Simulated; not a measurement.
**Sensitivity of the G0W0 gap of PtSe2 (1T monolayer)**

Aim: change settings of a G0W0 run on PtSe2 (1T monolayer) and see what moves.

Main program and level: unnamed code; G0W0 on LDA, plane waves, PAW.

## Step 1: The starting structure

The cell holds 3 atoms: 1 Pt and 2 Se. Cell: a = 3.675 Å, b = 3.675 Å, c = 28.400 Å, α = 90.0°, β = 90.0°, γ = 120.0°. Vacuum lies along c.

The structure was relaxed with LDA. The runs that relaxed it are not among those shown. Spin-orbit coupling is left out unless a step names it. The default PAW set here is soft_2. Its files were made with PBE. The Coulomb interaction is cut off across the vacuum.

## Step 2: The base run: 6×6×1 mesh, 441 empty bands, screening to 70 eV

Now the one-shot GW correction: screening in the RPA, then the self-energy of the levels asked for.

File input.yaml:

```yaml
crystal:
  lattice:
    - [3.6754923933, 0.0, 0.0]
    - [-1.8377461967, 3.183069784, 0.0]
    - [0.0, 0.0, 28.4]
  atoms:
    - { symbol: Pt, position: [0.0, 0.0, 0.5] }
    - { symbol: Se, position: [0.3333333333, 0.6666666667, 0.5453674991] }
    - { symbol: Se, position: [0.6666666667, 0.3333333333, 0.4546325009] }
  periodic: [true, true, false]
kpoints:
  mp_grid: { grid: [6, 6, 1] }
hamiltonian:
  xc: lda
scf:
  occupations: { method: fixed }
  convergence: { dr2_threshold: 1.0e-10 }
gw:
  n_empty_bands: 441
  ecut_chi: 70.0
  qp_bands: [v2, c2]
  qp_kpoints: band_edges
  screening: { model: contour_deformation }
```

Launch:

```
$ dft run input.yaml --threads 3 --pin off --max-ram 92160MiB --backend cuda --events-out ev --progress --plain --runs-dir out --devices 1 --max-vram 13GiB
```

Numbers of over 12 decimals in the logs are rounded to 6 here.

Log:

```text
GPUs: using 1 of 1 available (devices: 1).
Engine: dft, x86_64-unknown-linux-gnu
Pseudopotentials: kind: paw
Pseudopotential: Pt, paw, valence charge 18, recommended cutoff 420 eV (normal), Pt.paw
Pseudopotential: Se, paw, valence charge 16, recommended cutoff 420 eV (normal), Se.paw
Functional definition: SPW92
  exchange = slater_x
  correlation = pw_c
device memory: the entry about to start is reckoned to put 2.9 GiB on a device that reports 54.9 GiB free (of which the cap on the GPU budget leaves the run 13.0 GiB)
GPU FFT provider: cuFFT
GPU libraries: cuBLAS 13.8.2, cuFFT 12.4.0, cuSOLVER 12.3.4
Crystal: 3 atoms, lattice volume = 332.262 Å³
Basis set: ecut = 420 eV, 6503 PW (Γ)
Bands: 30, of which v1, the nominal top of the filled ones, is band 25 counted from 1 (24 counted from 0)
Symmetry: 12 space group operations
Space group: P-3m1 (ITA 164), of the structure as read, at distance tolerance 6.9e-5 Å
k-points: 7 of 36
Non-local potential: Pt, projectors of the file, l = 0: 3, l = 1: 2, l = 2: 2, l = 3: 1
Non-local potential: Se, projectors of the file, l = 0: 2, l = 1: 2, l = 2: 3, l = 3: 1
PAW form: soft (Blöchl's): semilocal exchange-correlation on the pseudo side does not see the compensation charge
PAW frozen core: Pt, regenerated for the run's functional, and the local potential with it (the file was generated under x = pbe(κ = 0.804, μ = 0.219515), c = pbe(β = 0.066725))
PAW frozen core: Se, regenerated for the run's functional, and the local potential with it (the file was generated under x = pbe(κ = 0.804, μ = 0.219515), c = pbe(β = 0.066725))
PAW one-centre angular grid: Pt, 590 points (default); XC on 64 Gauss nodes
PAW one-centre angular grid: Se, 590 points (default); XC on 64 Gauss nodes
Initial density: superposition of atomic densities (neutral atoms: chi_scale 0, normalization atom), corrected by the library's trained network
Initial wavefunctions: pseudopotential atomic-orbital guess
GPU buffer pool allocated for 120000 grid points (all kernels)
GPU transforms: local potential and band sums: pruned to the plane-wave sphere, on 25×25×192
Functional: x = slater, c = lda
SCF iter   1: F=—  HF=-23012.504595 eV  |F-HF|=—  |Δ(HF+E_count)|=         —  Δρ=2.34e-3  dr2=9.43e-3  ethr=1.77e-3  ⟨swp⟩=7.1  Hψ=974  notcnv=0  defer=21
preconditioner: auto → Resta (q_TF=auto, 1.990 Å⁻¹)  ε∞=2.0  [insulator: Δε(μ)=1.699 eV  Ē_g=9.656 eV  n_scr=34 (ndim 8)  ℏωp=9.6 eV  f_vac=0.783  ε∞_Penn≈2.0  vacuum switching on, ρ_ref=6.8e-3 e/Å³]
SCF iter   2: F=—  HF=-23012.496694 eV  |F-HF|=—  |Δ(HF+E_count)|=   7.90e-3  Δρ=1.09e-3  dr2=2.11e-3  ethr=1.89e-5  ⟨swp⟩=4.4  Hψ=588  notcnv=0  defer=21
[...]
E_hartree    = 58633.208970
  E_xc         = -467.907709
  E_vxc        = -500.180583  (∫ρ·V_xc dr)
  E_paw        = -12832.781874  (= ΣΔE_a)
  E_vpaw       = 129.548362  (= ΣTr[D̂ρ^β])
  E_aug_tail   = -0.001013  (compensation charges beyond the density's cutoff)
  E_ewald      = 50413.529362
  E_core_change = 4.898594  (= ΣΔE_core)
  E_smearing   = -0.000000  (= −TS)
  E_closure    = 0.000000  (closes the sum)
  Σ components = -23012.496647   (vs F -23012.496647, Δ=0.00e0)
--- Band table (eV; the first three rows and the last of 7) ---
  k-point 0: bands = [... 21 lower, -7.1732, -6.6081, -5.9234, -5.9234, -2.7770, -2.7770, -1.3256 (-1.3256°), -0.6705, ... 1 higher]
  k-point 1: bands = [... 21 lower, -7.9379, -6.1744, -6.0949, -5.9941, -4.2435, -3.1356, -0.4467 (-0.4473°), -0.1007, ... 1 higher]
  k-point 2: bands = [... 21 lower, -8.3163, -7.3505, -6.8165, -6.5055, -4.0724, -3.1812, -0.9699, 0.6915, ... 1 higher]
  k-point 6: bands = [... 21 lower, -8.5973, -8.3021, -6.9174, -6.9174, -4.0860, -4.0860, 0.2979, 2.2674, ... 1 higher]
  ° read free of the cell's end (the report's vacuum.weakly_bound_levels)
--- G₀W₀: contour deformation, 7 samples at zero and on the imaginary axis and 1 off it, 36 q-points, 441 empty bands' worth ---
  eigenvalues of the whole cell's RPA ε∞ on this k-mesh (on a slab, of 1 + 4πα/V) = 1.1642, 4.3511, 4.3511; static W/v taken at q = 0 is 0.449464
  gw.qp_kpoints: band_edges: 6 of 7 stored k-points solved, in 1 pass; an edge of the gap read off the rows below is read off those points alone
    valence top: of the k-points left out ik 3 came nearest to being solved in a further pass, in band 25 (counted from 1, as in the quasiparticle table): it holds the edge there only if its correction is more favourable than any solved in that band by at least 1.472 eV; those differ by 0.081 eV
    conduction bottom: of the k-points left out ik 3 came nearest to being solved in a further pass, in band 26 (counted from 1, as in the quasiparticle table): it holds the edge there only if its correction is more favourable than any solved in that band by at least 0.835 eV; those differ by 0.031 eV
    ik  band        ε_KS         Σx   Σc(E_QP)       V_xc       Z   E_QP_lin       E_QP  E_QP is
     0    24     -5.9234   -17.8782     1.2036   -16.5947  0.7152    -6.0035    -6.0033  root
     0    25     -5.9234   -17.8782     1.2036   -16.5947  0.7152    -6.0035    -6.0033  root
     0    26     -2.7770   -17.0663    -3.1831   -21.0182  0.6694    -1.9783    -2.0081  root
     0    27     -2.7770   -17.0663    -3.1831   -21.0182  0.6694    -1.9783    -2.0081  root
     1    24     -6.0949   -20.0644     1.9541   -17.9693  0.7084    -6.2366    -6.2358  root
     1    25     -5.9941   -19.6859     1.6222   -17.9770  0.7152    -6.0811    -6.0808  root
     1    26     -4.2435   -16.0353    -2.6023   -19.3953  0.7239    -3.4605    -3.4859  root
     1    27     -3.1356   -16.3641    -3.1862   -20.3249  0.6906    -2.3193    -2.3610  root
[...]
6    24     -6.9174   -25.1792     3.3134   -21.7362  0.6904    -7.0478    -7.0470  root
     6    25     -6.9174   -25.1792     3.3134   -21.7362  0.6904    -7.0478    -7.0470  root
     6    26     -4.0860   -15.6766    -3.0166   -19.4588  0.7128    -3.2915    -3.3204  root
     6    27     -4.0860   -15.6766    -3.0166   -19.4588  0.7128    -3.2915    -3.3204  root
[key lines of the parts left out:]
SCF converged after 10 iterations
Free energy (F): -23012.496647 eV
Fermi energy:    -5.923430 eV
```

Elapsed: 29 s, on 1 × NVIDIA H100 80GB HBM3 (shared by 6 runs) with 3 threads of AMD EPYC 7R13 (Zen 3), shared host; peak memory 1.7 GiB.

Numbers from this step:

- bands summed: 466
- plane waves in the screening matrix: 477
- q-points in the mesh: 36
- G0W0 gap on the mesh: 2.517 eV
- k of the valence top: 0, 0, 0
- k of the conduction bottom: 0, 0.1667, 0
- starting gap on the mesh: 1.680 eV
- Z at the valence top: 0.7152
- Z at the conduction bottom: 0.7239
- least direct G0W0 gap on the computed points: 2.595 eV

The gap on the mesh goes from 1.68 eV to 2.52 eV, a correction of +0.84 eV. Between the two edge states, bare exchange in place of the xc potential would open the gap by 4.64 eV, and correlation takes back 3.81 eV.

## Step 3: Variant: wavefunction cutoff

input.yaml, as its differences from that of step 2:

```diff
@@ -16,6 +16,5 @@
   occupations: { method: fixed }
-  convergence: { dr2_threshold: 1.0e-10 }
 gw:
-  n_empty_bands: 441
-  ecut_chi: 70.0
+  n_empty_bands: 754
+  ecut_chi: 100
   qp_bands: [v2, c2]
@@ -23 +22,3 @@
   screening: { model: contour_deformation }
+basis:
+  ecutwfc: 700
```

Log:

```text
GPUs: using 1 of 1 available (devices: 1).
[...]
GPU FFT provider: cuFFT
GPU libraries: cuBLAS 13.8.2, cuFFT 12.4.0, cuSOLVER 12.3.4
Crystal: 3 atoms, lattice volume = 332.262 Å³
Basis set: ecut = 700 eV, 13881 PW (Γ)
Bands: 30, of which v1, the nominal top of the filled ones, is band 25 counted from 1 (24 counted from 0)
[... 1 set-up line as in the run before ...]
[...]
k-points: 7 of 36
[...]
GPU buffer pool allocated for 256000 grid points (all kernels)
[...]
SCF iter   1: F=—  HF=-23012.510578 eV  |F-HF|=—  |Δ(HF+E_count)|=         —  Δρ=2.36e-3  dr2=9.64e-3  ethr=1.77e-3  ⟨swp⟩=7.0  Hψ=973  notcnv=0  defer=19
[...]
SCF iter   7: F=-23012.501203 eV  HF=-23012.501203 eV  |F-HF|=2.33e-8  |Δ(HF+E_count)|=   3.42e-8  Δρ=2.81e-6  dr2=3.76e-8  ethr=2.00e-10  ⟨swp⟩=20.0  Hψ=1131  notcnv=0
SCF 1 converged in 7 iterations: F = -23012.501203 eV  dr2 = 3.76e-8
[...]
NSCF: frozen V_eff on 7 k-points
[...]
G₀W₀ screening: q 1/7
[... further progress lines ...]
SCF converged after 7 iterations
Free energy (F): -23012.501203 eV
[...]
Internal energy: -23012.501203 eV  (E = F + TS)
E sigma→0 (E₀):  -23012.501203 eV
Fermi energy:    -5.923270 eV
[...]
--- Band table (eV; the first three rows and the last of 7) ---
  k-point 0: bands = [... 21 lower, -7.1736, -6.6079, -5.9233, -5.9233, -2.7769, -2.7769, -1.3260 (-1.3260°), -0.6709, ... 1 higher]
  k-point 1: bands = [... 21 lower, -7.9381, -6.1743, -6.0949, -5.9941, -4.2433, -3.1354, -0.4472 (-0.4478°), -0.1009, ... 1 higher]
  k-point 2: bands = [... 21 lower, -8.3166, -7.3506, -6.8165, -6.5055, -4.0722, -3.1810, -0.9702, 0.6910, ... 1 higher]
  k-point 6: bands = [... 21 lower, -8.5978, -8.3019, -6.9177, -6.9177, -4.0858, -4.0858, 0.2976, 2.2670, ... 1 higher]
  ° read free of the cell's end (the report's vacuum.weakly_bound_levels)
[...]
0    24     -5.9233   -17.8785     1.0072   -16.5949  0.7137    -6.2025    -6.1996  root
     0    25     -5.9233   -17.8785     1.0072   -16.5949  0.7137    -6.2025    -6.1996  root
     0    26     -2.7769   -17.0659    -3.3290   -21.0178  0.6673    -2.1390    -2.1540  root
     0    27     -2.7769   -17.0659    -3.3290   -21.0178  0.6673    -2.1390    -2.1540  root
     1    24     -6.0949   -20.0522     1.7849   -17.9589  0.7070    -6.4072    -6.4033  root
     1    25     -5.9941   -19.6855     1.4329   -17.9766  0.7137    -6.2730    -6.2701  root
     1    26     -4.2433   -16.0347    -2.7319   -19.3945  0.7224    -3.5993    -3.6155  root
     1    27     -3.1354   -16.3637    -3.3356   -20.3243  0.6888    -2.4775    -2.5103  root
[...]
6    24     -6.9177   -25.1779     3.1636   -21.7347  0.6889    -7.2013    -7.1972  root
     6    25     -6.9177   -25.1779     3.1636   -21.7347  0.6889    -7.2013    -7.1972  root
     6    26     -4.0858   -15.6761    -3.1441   -19.4581  0.7113    -3.4292    -3.4480  root
     6    27     -4.0858   -15.6761    -3.1441   -19.4581  0.7113    -3.4292    -3.4480  root
```

Run time: 85 s. Hardware: 1 × NVIDIA H100 80GB HBM3 (shared by 6 runs) with 3 threads; peak memory 3.2 GiB.

The G0W0 gap on the mesh is 2.584 eV.

Against the base:

```
              setting  base  variant
          empty bands   441      754
screening cutoff (eV)  70.0      100
         typed cutoff     -      700
```

```
                                    quantity  variant   base
                    starting gap on the mesh    1.680  1.680
                        G0W0 gap on the mesh    2.584  2.517
least direct G0W0 gap on the computed points    2.655  2.595
                        Z at the valence top    0.714  0.715
                  Z at the conduction bottom    0.722  0.724
```

## Step 4: Outcome

```json
{
  "base": "2.52 eV, 29 s",
  "wavefunction cutoff": "2.58 eV, 85 s"
}
```

What this shows: Wavefunction cutoff: the gap moves by +0.07 eV and the time by a factor of 3.0 (the plane-wave cutoff goes from 420 to 700 eV). The variant differs from the base in empty bands, screening cutoff and typed cutoff together, so the change can't be laid to one of them. All runs here use a coarse mesh and modest cutoffs; they test settings and are not final values. The mesh in the plane is coarse for a sheet; gap and any exciton binding can still move on denser ones. The runs have no spin polarisation. For a closed low-spin shell that is the natural state; where a d or f shell is open it is a constraint, and the gap is then not the crystal's own. With d states at the gap, one-shot GW leans hard on its start. The many-body steps are scalar-relativistic: spin-orbit coupling is not in them.

[Paths, hosts, dates, memory and timing lines, banners, echoed tables and standing remarks are left out of the program output.]

[Logs are printed without paths, hosts, clocks, repeated set-up lines and the standing remarks that a program may print on its own settings, such as how far it seeks lower states.]

[Runs of the session that timed out or met a known fault of the program may be left out.]

[Cells called generated may have been cut or substituted from an entry of the Crystallography Open Database or the Materials Project.]

[Hosts, paths, dates, database ids (printed as entryN), source tags and the programs' standing remarks are cut or masked in the printed files.]
